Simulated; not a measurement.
## The perfect W wire along [110], 8 atoms a period

What gap, if any, does the W wire along [110], 8 atoms a period have, and how does it change with the functional and under strain?

Method: DFT PBE, plane waves, PAW; relaxation of a wire's period, in the first sound run; inputs show where later runs differ.

## 1. The starting structure

The cell holds 8 atoms: 8 W. Its edges and angles: a = 11.555 Å, b = 9.042 Å, c = 4.483 Å, α = 90.0°, β = 90.0°, γ = 90.0°. Vacuum lies along a and b. The structure's axis is c.

## 2. Relaxation of atoms and period

Band widths follow the bond lengths, so the wire is relaxed first. The atoms and the third cell vector are free; the box across stays fixed as vacuum. A Fermi-Dirac smearing is set since the result may be a metal. The pressure printed is a third of the stress's trace over the whole box, vacuum included; only the stress along the axis is relaxed.

File input.yaml:

```yaml
crystal:
  lattice:
    - [11.555, 0.0, 0.0]
    - [0.0, 9.042, 0.0]
    - [0.0, 0.0, 4.4830569927]
  atoms:
    - { symbol: W, position: [0.294244916, 0.62392485, 0.0] }
    - { symbol: W, position: [0.431414972, 0.376023004, 0.0] }
    - { symbol: W, position: [0.568585028, 0.62392485, 0.0] }
    - { symbol: W, position: [0.705755084, 0.376023004, 0.0] }
    - { symbol: W, position: [0.294244916, 0.376023004, 0.5] }
    - { symbol: W, position: [0.431414972, 0.62392485, 0.5] }
    - { symbol: W, position: [0.568585028, 0.376023004, 0.5] }
    - { symbol: W, position: [0.705755084, 0.62392485, 0.5] }
kpoints:
  mp_grid: { grid: [1, 1, 18] }
scf:
  occupations: { method: fermi_dirac, width: 0.05 }
hamiltonian:
  xc: pbe
relax:
  cell: { fix: [a, b, alpha, beta, gamma] }
  max_steps: 60
```

Run with:

```sh
> dft run input.yaml --threads 8 --pin off --max-ram 16384MiB --backend cpu --events-out ev --progress --plain --runs-dir out
```

Numbers of over 12 decimals in the logs are rounded to 6 here.

The program printed:

```text
Engine: dft, aarch64-unknown-linux-gnu
Pseudopotentials: kind: paw
Pseudopotential: W, paw, valence charge 14, recommended cutoff 420 eV (normal), W.paw
Functional definition: PBE
  parameter kappa = 0.804
  parameter beta = 0.066725
  exchange = pbe_x(kappa = kappa, mu = beta*pi^2/3)
  correlation = pbe_c(beta = beta)
Crystal: 8 atoms, lattice volume = 468.391 Å³
Basis set: ecut = 420 eV, 9179 PW (Γ), exchange–correlation on 160×128×60 points (8 copies of the dense FFT grid, shifted against one another)
Bands: 68, of which v1, the nominal top of the filled ones, is band 56 counted from 1 (55 counted from 0)
Symmetry: 8 space group operations
Space group: Pccm (ITA 49), of the structure as read, at distance tolerance 7.8e-5 Å
k-points: 10 of 18
Non-local potential: W, projectors of the file, l = 0: 3, l = 1: 2, l = 2: 2, l = 3: 1
PAW form: soft (Blöchl's): semilocal exchange-correlation on the pseudo side does not see the compensation charge
PAW one-centre angular grid: W, 590 points (default); XC on 64 Gauss nodes
Initial density: superposition of atomic densities (neutral atoms: chi_scale 0, normalization atom), corrected by the library's trained network
Initial wavefunctions: pseudopotential atomic-orbital guess
Functional: x = pbe(κ = 0.804, μ = 0.219515), c = pbe(β = 0.066725)
SCF iter   1: F=—  HF=-83056.601528 eV  |F-HF|=—  |Δ(HF+E_count)|=         —  Δρ=7.61e-3  dr2=6.12e-1  ethr=1.77e-3  ⟨swp⟩=8.3  Hψ=2826  notcnv=0
preconditioner: auto → LDOS  [metal: Δε(μ)=0.016 eV  Ē_g=3.162 eV  σ=0.050 eV  W_gap=0.08  n_scr=78 (ndim 8)  ℏωp=11.9 eV  f_vac=0.494  D(μ)=16.51/eV (n_scr^D=116)  β→1.0]
SCF iter   2: F=—  HF=-83056.597593 eV  |F-HF|=—  |Δ(HF+E_count)|=   3.93e-3  Δρ=4.09e-3  dr2=1.98e-1  ethr=5.46e-4  ⟨swp⟩=2.4  Hψ=1141  notcnv=0
SCF iter   3: F=—  HF=-83056.581108 eV  |F-HF|=—  |Δ(HF+E_count)|=   1.65e-2  Δρ=9.41e-4  dr2=1.23e-2  ethr=1.76e-4  ⟨swp⟩=2.3  Hψ=1041  notcnv=0
SCF iter   4: F=—  HF=-83056.580866 eV  |F-HF|=—  |Δ(HF+E_count)|=   2.43e-4  Δρ=3.00e-4  dr2=8.00e-4  ethr=1.10e-5  ⟨swp⟩=2.0  Hψ=954  notcnv=0
SCF iter   5: F=—  HF=-83056.580937 eV  |F-HF|=—  |Δ(HF+E_count)|=   7.13e-5  Δρ=1.03e-4  dr2=1.76e-4  ethr=7.14e-7  ⟨swp⟩=2.8  Hψ=1326  notcnv=0
SCF iter   6: F=—  HF=-83056.580975 eV  |F-HF|=—  |Δ(HF+E_count)|=   3.75e-5  Δρ=4.03e-5  dr2=2.33e-5  ethr=1.58e-7  ⟨swp⟩=2.1  Hψ=934  notcnv=0
SCF iter   7: F=—  HF=-83056.581086 eV  |F-HF|=—  |Δ(HF+E_count)|=   1.11e-4  Δρ=1.68e-5  dr2=3.59e-6  ethr=2.08e-8  ⟨swp⟩=2.6  Hψ=1037  notcnv=0
SCF iter   8: F=—  HF=-83056.581088 eV  |F-HF|=—  |Δ(HF+E_count)|=   2.02e-6  Δρ=6.18e-6  dr2=7.34e-7  ethr=3.20e-9  ⟨swp⟩=2.4  Hψ=947  notcnv=0
SCF iter   9: F=-83056.581088 eV  HF=-83056.581088 eV  |F-HF|=3.40e-8  |Δ(HF+E_count)|=   3.68e-7  Δρ=2.72e-6  dr2=8.41e-8  ethr=8.93e-11  ⟨swp⟩=4.2  Hψ=2881  notcnv=0
SCF 1 converged in 9 iterations: F = -83056.581088 eV  dr2 = 8.41e-8
  greatest PAW one-centre occupation: 1.000 electrons in one spin orbital (limit 2), on the W atom at site 6 (counted from 0), in its partial waves of l = 0
relax step   1: F+E_penalty+E_count = -83056.58108787 eV  Δ(F+E_penalty+E_count) = +0.000e0 eV  max|allowed force component| = 3.035e0 eV/Å  Δτ_max = 0.0000 Å  P = -8.796 GPa  Ω = 468.391 Å³  fix = [a, b, alpha, beta, gamma]  reactions: a -8.594, b -7.787 GPa  (9 SCF iters, dr2 threshold 1.00e-7 eV, accepted)
Crystal: 8 atoms, lattice volume = 457.519 Å³
Basis set: ecut = 420 eV, 8951 PW (Γ), exchange–correlation on 160×128×60 points (8 copies of the dense FFT grid, shifted against one another)
Initial density: handed on by an earlier stage of this run
Initial wavefunctions: those handed on with the density
SCF iter   1: F=—  HF=-83060.157870 eV  |F-HF|=—  |Δ(HF+E_count)|=         —  Δρ=1.97e-2  dr2=4.23e0  ethr=3.10e-3  ⟨swp⟩=11.8  Hψ=3365  notcnv=0
preconditioner: auto → LDOS  [metal: Δε(μ)=0.020 eV  Ē_g=3.963 eV  σ=0.050 eV  W_gap=0.10  n_scr=82 (ndim 8)  ℏωp=12.0 eV  f_vac=0.526  D(μ)=11.44/eV (n_scr^D=74)  β→1.0]
SCF iter   2: F=—  HF=-83060.216216 eV  |F-HF|=—  |Δ(HF+E_count)|=   5.83e-2  Δρ=1.47e-2  dr2=5.04e0  ethr=3.10e-3  ⟨swp⟩=4.6  Hψ=1574  notcnv=0  defer=14
SCF iter   3: F=—  HF=-83059.568687 eV  |F-HF|=—  |Δ(HF+E_count)|=   6.48e-1  Δρ=2.32e-3  dr2=5.25e-2  ethr=3.10e-3  ⟨swp⟩=3.2  Hψ=1072  notcnv=0  defer=14
SCF iter   4: F=—  HF=-83059.569733 eV  |F-HF|=—  |Δ(HF+E_count)|=   1.05e-3  Δρ=6.53e-4  dr2=4.60e-3  ethr=4.69e-5  ⟨swp⟩=2.8  Hψ=1411  notcnv=0  defer=13
SCF iter   5: F=—  HF=-83059.570180 eV  |F-HF|=—  |Δ(HF+E_count)|=   4.47e-4  Δρ=2.76e-4  dr2=8.13e-4  ethr=4.11e-6  ⟨swp⟩=2.1  Hψ=1088  notcnv=0  defer=13
SCF iter   6: F=—  HF=-83059.570246 eV  |F-HF|=—  |Δ(HF+E_count)|=   6.61e-5  Δρ=1.09e-4  dr2=2.31e-4  ethr=7.26e-7  ⟨swp⟩=2.3  Hψ=1201  notcnv=0  defer=13
SCF iter   7: F=—  HF=-83059.570294 eV  |F-HF|=—  |Δ(HF+E_count)|=   4.82e-5  Δρ=3.36e-5  dr2=1.40e-5  ethr=2.07e-7  ⟨swp⟩=2.0  Hψ=895  notcnv=0  defer=13
SCF iter   8: F=—  HF=-83059.570298 eV  |F-HF|=—  |Δ(HF+E_count)|=   3.62e-6  Δρ=1.63e-5  dr2=3.32e-6  ethr=1.25e-8  ⟨swp⟩=2.7  Hψ=1128  notcnv=0  defer=13
SCF iter   9: F=-83059.570298 eV  HF=-83059.570298 eV  |F-HF|=5.39e-8  |Δ(HF+E_count)|=   1.97e-7  Δρ=4.49e-6  dr2=3.00e-7  ethr=7.14e-10  ⟨swp⟩=6.0  Hψ=2680  notcnv=0
SCF 2 converged in 9 iterations: F = -83059.570298 eV  dr2 = 3.00e-7
  greatest PAW one-centre occupation: 1.000 electrons in one spin orbital (limit 2), on the W atom at site 7 (counted from 0), in its partial waves of l = 0
relax step   2: F+E_penalty+E_count = -83059.57029817 eV  Δ(F+E_penalty+E_count) = -2.989e0 eV  max|allowed force component| = 1.090e0 eV/Å  Δτ_max = 0.1950 Å  P = -0.253 GPa  Ω = 457.519 Å³  energy of the carried Pulay correction = +1.050e-3 eV  fix = [a, b, alpha, beta, gamma]  reactions: a -0.151, b -0.714 GPa  (9 SCF iters, dr2 threshold 8.00e-7 eV, accepted)
Crystal: 8 atoms, lattice volume = 455.862 Å³
Basis set: ecut = 420 eV, 8887 PW (Γ), exchange–correlation on 160×128×60 points (8 copies of the dense FFT grid, shifted against one another)
iter 1 solved again at ethr=8.75e-4 eV; its pass at ethr=3.10e-3 eV (dr2=9.79e-1 eV) is discarded
SCF iter   1: F=—  HF=-83060.252986 eV  |F-HF|=—  |Δ(HF+E_count)|=         —  Δρ=1.92e-2  dr2=9.88e-1  ethr=8.75e-4  ⟨swp⟩=1.9  Hψ=3982  notcnv=0  defer=1
preconditioner: auto → LDOS  [metal: Δε(μ)=0.010 eV  Ē_g=4.011 eV  σ=0.050 eV  W_gap=0.05  n_scr=82 (ndim 8)  ℏωp=12.0 eV  f_vac=0.538  D(μ)=15.75/eV (n_scr^D=112)  β→1.0]
SCF iter   2: F=—  HF=-83060.124580 eV  |F-HF|=—  |Δ(HF+E_count)|=   1.28e-1  Δρ=6.07e-3  dr2=2.99e-1  ethr=8.75e-4  ⟨swp⟩=4.2  Hψ=1567  notcnv=0
SCF iter   3: F=—  HF=-83060.079313 eV  |F-HF|=—  |Δ(HF+E_count)|=   4.53e-2  Δρ=2.08e-3  dr2=4.35e-2  ethr=2.67e-4  ⟨swp⟩=3.8  Hψ=1345  notcnv=0
SCF iter   4: F=—  HF=-83060.072137 eV  |F-HF|=—  |Δ(HF+E_count)|=   7.18e-3  Δρ=7.51e-4  dr2=1.66e-2  ethr=3.88e-5  ⟨swp⟩=3.1  Hψ=1513  notcnv=0  defer=9
SCF iter   5: F=—  HF=-83060.071110 eV  |F-HF|=—  |Δ(HF+E_count)|=   1.03e-3  Δρ=4.54e-4  dr2=2.34e-3  ethr=1.49e-5  ⟨swp⟩=2.3  Hψ=969  notcnv=0  defer=9
SCF iter   6: F=—  HF=-83060.070725 eV  |F-HF|=—  |Δ(HF+E_count)|=   3.86e-4  Δρ=1.22e-4  dr2=5.69e-4  ethr=2.09e-6  ⟨swp⟩=2.1  Hψ=1047  notcnv=0  defer=9
SCF iter   7: F=—  HF=-83060.070772 eV  |F-HF|=—  |Δ(HF+E_count)|=   4.72e-5  Δρ=4.18e-5  dr2=1.26e-5  ethr=5.08e-7  ⟨swp⟩=2.0  Hψ=804  notcnv=0  defer=9
SCF iter   8: F=—  HF=-83060.070785 eV  |F-HF|=—  |Δ(HF+E_count)|=   1.29e-5  Δρ=1.37e-5  dr2=2.16e-6  ethr=1.13e-8  ⟨swp⟩=3.5  Hψ=1396  notcnv=0  defer=9
SCF iter   9: F=-83060.070786 eV  HF=-83060.070786 eV  |F-HF|=1.89e-7  |Δ(HF+E_count)|=   9.37e-7  Δρ=5.48e-6  dr2=4.43e-7  ethr=7.14e-10  ⟨swp⟩=5.7  Hψ=2648  notcnv=0
SCF 3 converged in 9 iterations: F = -83060.070786 eV  dr2 = 4.43e-7
relax step   3: F+E_penalty+E_count = -83060.07078574 eV  Δ(F+E_penalty+E_count) = -5.005e-1 eV  max|allowed force component| = 6.737e-1 eV/Å  Δτ_max = 0.1950 Å  P = +1.248 GPa  Ω = 455.862 Å³  energy of the carried Pulay correction = +1.213e-3 eV  fix = [a, b, alpha, beta, gamma]  reactions: a +1.370, b +0.583 GPa  (9 SCF iters, dr2 threshold 8.00e-7 eV, accepted)
[...]
relax step   4: F+E_penalty+E_count = -83060.18930638 eV  Δ(F+E_penalty+E_count) = -1.185e-1 eV  max|allowed force component| = 2.845e-1 eV/Å  Δτ_max = 0.0560 Å  P = -0.145 GPa  Ω = 456.932 Å³  energy of the carried Pulay correction = +1.107e-3 eV  fix = [a, b, alpha, beta, gamma]  reactions: a -0.084, b -0.678 GPa  (8 SCF iters, dr2 threshold 8.00e-7 eV, accepted)
[...]
relax step   5: F+E_penalty+E_count = -83060.21504224 eV  Δ(F+E_penalty+E_count) = -2.574e-2 eV  max|allowed force component| = 3.729e-2 eV/Å  Δτ_max = 0.0282 Å  P = -0.070 GPa  Ω = 459.442 Å³  energy of the carried Pulay correction = +8.618e-4 eV  fix = [a, b, alpha, beta, gamma]  reactions: a -0.352, b +0.090 GPa  (8 SCF iters, dr2 threshold 8.00e-7 eV, accepted)
[...]
relax step   6: F+E_penalty+E_count = -83060.21566220 eV  Δ(F+E_penalty+E_count) = -6.200e-4 eV  max|allowed force component| = 1.166e-2 eV/Å  Δτ_max = 0.0067 Å  P = -0.052 GPa  Ω = 460.000 Å³  energy of the carried Pulay correction = +8.074e-4 eV  fix = [a, b, alpha, beta, gamma]  reactions: a -0.242, b +0.070 GPa  (7 SCF iters, dr2 threshold 8.69e-8 eV, accepted)
[...]
relax step   7: F+E_penalty+E_count = -83060.21569311 eV  Δ(F+E_penalty+E_count) = -3.091e-5 eV  max|allowed force component| = 2.020e-3 eV/Å  Δτ_max = 0.0010 Å  P = -0.064 GPa  Ω = 459.992 Å³  energy of the carried Pulay correction = +8.082e-4 eV  fix = [a, b, alpha, beta, gamma]  reactions: a -0.258, b +0.063 GPa  (7 SCF iters, dr2 threshold 8.50e-9 eV, accepted)
Initial wavefunctions: pseudopotential atomic-orbital guess (no wavefunctions were taken with the density)
iter 1 solved again at ethr=7.19e-8 eV; its pass at ethr=3.10e-3 eV (dr2=8.05e-5 eV) is discarded
SCF iter   1: F=—  HF=-83060.214784 eV  |F-HF|=—  |Δ(HF+E_count)|=         —  Δρ=3.03e-5  dr2=5.74e-7  ethr=7.19e-8  ⟨swp⟩=5.2  Hψ=5489  notcnv=0
preconditioner: auto → LDOS  [metal: Δε(μ)=0.074 eV  Ē_g=3.955 eV  σ=0.050 eV  W_gap=0.32  n_scr=82 (ndim 8)  ℏωp=12.0 eV  f_vac=0.526  D(μ)=13.27/eV (n_scr^D=108)  β→1.0]
SCF iter   2: F=—  HF=-83060.214811 eV  |F-HF|=—  |Δ(HF+E_count)|=   2.69e-5  Δρ=3.31e-6  dr2=3.37e-8  ethr=5.13e-10  ⟨swp⟩=3.1  Hψ=1421  notcnv=0
SCF iter   3: F=—  HF=-83060.214811 eV  |F-HF|=—  |Δ(HF+E_count)|=   3.94e-9  Δρ=1.29e-6  dr2=2.76e-8  ethr=3.01e-11  ⟨swp⟩=3.0  Hψ=1376  notcnv=0
SCF iter   4: F=—  HF=-83060.214811 eV  |F-HF|=—  |Δ(HF+E_count)|=   3.73e-9  Δρ=3.91e-7  dr2=7.51e-10  ethr=2.46e-11  ⟨swp⟩=2.0  Hψ=927  notcnv=0
SCF iter   5: F=-83060.214811 eV  HF=-83060.214811 eV  |F-HF|=1.46e-11  |Δ(HF+E_count)|=  2.33e-10  Δρ=7.67e-8  dr2=4.71e-11  ethr=1.00e-12  ⟨swp⟩=3.6  Hψ=3270  notcnv=0
SCF 8 converged in 5 iterations: F = -83060.214811 eV  dr2 = 4.71e-11
relax step   8: F+E_penalty+E_count = -83060.21481109 eV  Δ(F+E_penalty+E_count) = +8.820e-4 eV  max|allowed force component| = 2.148e-3 eV/Å  Δτ_max = 0.0000 Å  P = -0.062 GPa  Ω = 459.992 Å³  fix = [a, b, alpha, beta, gamma]  reactions: a -0.255, b +0.066 GPa  stress off target by 4.38e-3 GPa on what of the cell is left free  SCF on the basis re-selected at this cell (its energy is not comparable with the rows above)  (5 SCF iters)
basis re-selected at this cell: Δ(F+E_penalty+E_count) = +8.820e-4 eV, ΔP = +0.002 GPa vs the last step (what re-selecting the basis moved, of the pressure what is left beyond the Pulay correction that the steps carried, after the strain that the cell walked since its last selection, with what the two solves' SCF thresholds leave and, on support functions, any second-order correction that the steps lacked; it is no m [...]
SCF converged after 5 iterations
Free energy (F): -83060.214811 eV
Harris-Foulkes:  -83060.214811 eV  (|F-HF|=1.46e-11)
Internal energy: -83060.109052 eV  (E = F + TS)
E sigma→0 (E₀):  -83060.161931 eV
Entropy (-TS):   -0.105759 eV (-13.220 meV/atom)
Fermi energy:    3.343952 eV
--- Per-component energies (eV) ---
  E_band       = -2766.646161
  E_kinetic    = 3580.296812
  E_local      = -34530.067723  (includes V_loc(G=0)·N_el)
  E_nonlocal   = 26.915744
  E_hartree    = 15521.499247
  E_xc         = -2115.697311
  E_vxc        = -1883.972350  (∫ρ·V_xc dr)
  E_paw        = -68503.761599  (= ΣΔE_a)
  E_vpaw       = -1002.815661  (= ΣTr[D̂ρ^β])
  E_aug_tail   = -0.000476  (compensation charges beyond the density's cutoff)
  E_ewald      = 2960.706254
  E_smearing   = -0.105759  (= −TS)
  E_closure    = -0.000000  (closes the sum)
  Σ components = -83060.214811   (vs F -83060.214811, Δ=0.00e0)
--- Forces (eV/Å), atoms counted from 1 ---
  atom   1  W     -0.00214825     0.00005459    -0.00000000
  atom   2  W      0.00200179    -0.00101083    -0.00000000
  atom   3  W     -0.00200179     0.00101083     0.00000000
  atom   4  W      0.00214825    -0.00005459     0.00000000
  atom   5  W     -0.00214825    -0.00005459    -0.00000000
  atom   6  W      0.00200179     0.00101083     0.00000000
  atom   7  W     -0.00200179    -0.00101083    -0.00000000
  atom   8  W      0.00214825     0.00005459     0.00000000
  max |Σ_I F_I| component: 4.34e-19 eV/Å
--- Stress (GPa, compression-positive) ---
       -0.255444      -0.000000      -0.000000
       -0.000000       0.065551      -0.000000
       -0.000000      -0.000000       0.004378
  P = ⅓ Tr σ = -0.0618 GPa (-0.618 kbar)
--- Relaxed structure (7 steps of the walk, 7 accepted, 1 SCFs on fresh bases) ---
  F+E_penalty+E_count = -83060.21481109 eV   max|allowed force component| = 2.148e-3 eV/Å   (the final SCF, on the basis selected at the relaxed cell)
  cell:  # Å, volume = 459.9920 Å³
    - [11.555, 0.0, 0.0]
    - [0.0, 9.042, 0.0]
    - [0.0, 0.0, 4.402667]
  atoms:
    - { symbol: W, position: [0.301552, 0.589184, 0.0] }
    - { symbol: W, position: [0.433728, 0.381949, 0.0] }
    - { symbol: W, position: [0.566272, 0.617998, 0.0] }
    - { symbol: W, position: [0.698448, 0.410764, 0.0] }
    - { symbol: W, position: [0.301552, 0.410764, 0.500000] }
    - { symbol: W, position: [0.433728, 0.617998, 0.500000] }
    - { symbol: W, position: [0.566272, 0.381949, 0.500000] }
    - { symbol: W, position: [0.698448, 0.589184, 0.500000] }
```

Elapsed: 27 s, on 8 threads of Arm Neoverse V1, shared host; peak memory 1.6 GiB; 3.3 min of CPU time.

The steps of the relaxation:

| step | energy less that of the first step (eV) | largest force component (eV/Å) | pressure (GPa) | volume (Å³) |
| --- | --- | --- | --- | --- |
| 1 | 0.0000 | 3.0345 | -8.80 | 468.39 |
| 2 | -2.9892 | 1.0904 | -0.25 | 457.52 |
| 3 | -3.4897 | 0.6737 | 1.25 | 455.86 |
| 4 | -3.6082 | 0.2845 | -0.14 | 456.93 |
| 5 | -3.6340 | 0.0373 | -0.07 | 459.44 |
| 6 | -3.6346 | 0.0117 | -0.05 | 460.00 |
| 7 | -3.6346 | 0.0020 | -0.06 | 459.99 |
| 8* | -3.6337 | 0.0021 | -0.06 | 459.99 |

Relaxation steps marked * repeat the geometry before them on a plane-wave basis chosen anew for their cell, so energy and pressure can jump there.

The run keeps the 8 symmetry operations that it works with, so distortions that break them were not tested.

| cell as run | before | after | change |
| --- | --- | --- | --- |
| c (Å) | 4.483 | 4.403 | -1.8 % |

The atoms that moved most (Å, along periodic axes as changes of fractional coordinates times the final cell, across vacuum about the mean position):

| atom | dx | dy | dz | length |
| --- | --- | --- | --- | --- |
| W4 | -0.084 | 0.314 | 0.000 | 0.325 |
| W5 | 0.084 | 0.314 | 0.000 | 0.325 |
| W8 | -0.084 | -0.314 | 0.000 | 0.325 |
| W1 | 0.084 | -0.314 | 0.000 | 0.325 |
| W6 | 0.027 | -0.054 | 0.000 | 0.060 |
| W3 | -0.027 | -0.054 | 0.000 | 0.060 |
| W2 | 0.027 | 0.054 | 0.000 | 0.060 |
| W7 | -0.027 | 0.054 | 0.000 | 0.060 |

The relaxed structure:

```cif
data_structure
_symmetry_space_group_name_H-M 'P 1'
_symmetry_Int_Tables_number 1
_cell_length_a 11.5550
_cell_length_b 9.0420
_cell_length_c 4.4027
_cell_angle_alpha 90.000
_cell_angle_beta 90.000
_cell_angle_gamma 90.000
_cell_volume 459.99
loop_
_atom_site_label
_atom_site_type_symbol
_atom_site_fract_x
_atom_site_fract_y
_atom_site_fract_z
_atom_site_occupancy
W1 W 0.30155 0.58918 0.00000 1
W2 W 0.43373 0.38195 0.00000 1
W3 W 0.56627 0.61800 0.00000 1
W4 W 0.69845 0.41076 0.00000 1
W5 W 0.30155 0.41076 0.50000 1
W6 W 0.43373 0.61800 0.50000 1
W7 W 0.56627 0.38195 0.50000 1
W8 W 0.69845 0.58918 0.50000 1
```

Numbers from this step:

```yaml
energy_at_zero_smearing: -83060.1619 eV
cell_length_along_the_wire: 4.403 Å
```

The cell's length comes to 4.403 Å with spin left out.

(Part 1 of 4 ends here.)

[Logs are printed without paths, hosts, clocks, repeated set-up lines and the standing remarks that a program may print on its own settings, such as how far it seeks lower states.]

[Hosts, paths, dates, database ids (printed as entryN), source tags and the programs' standing remarks are cut or masked in the printed files.]
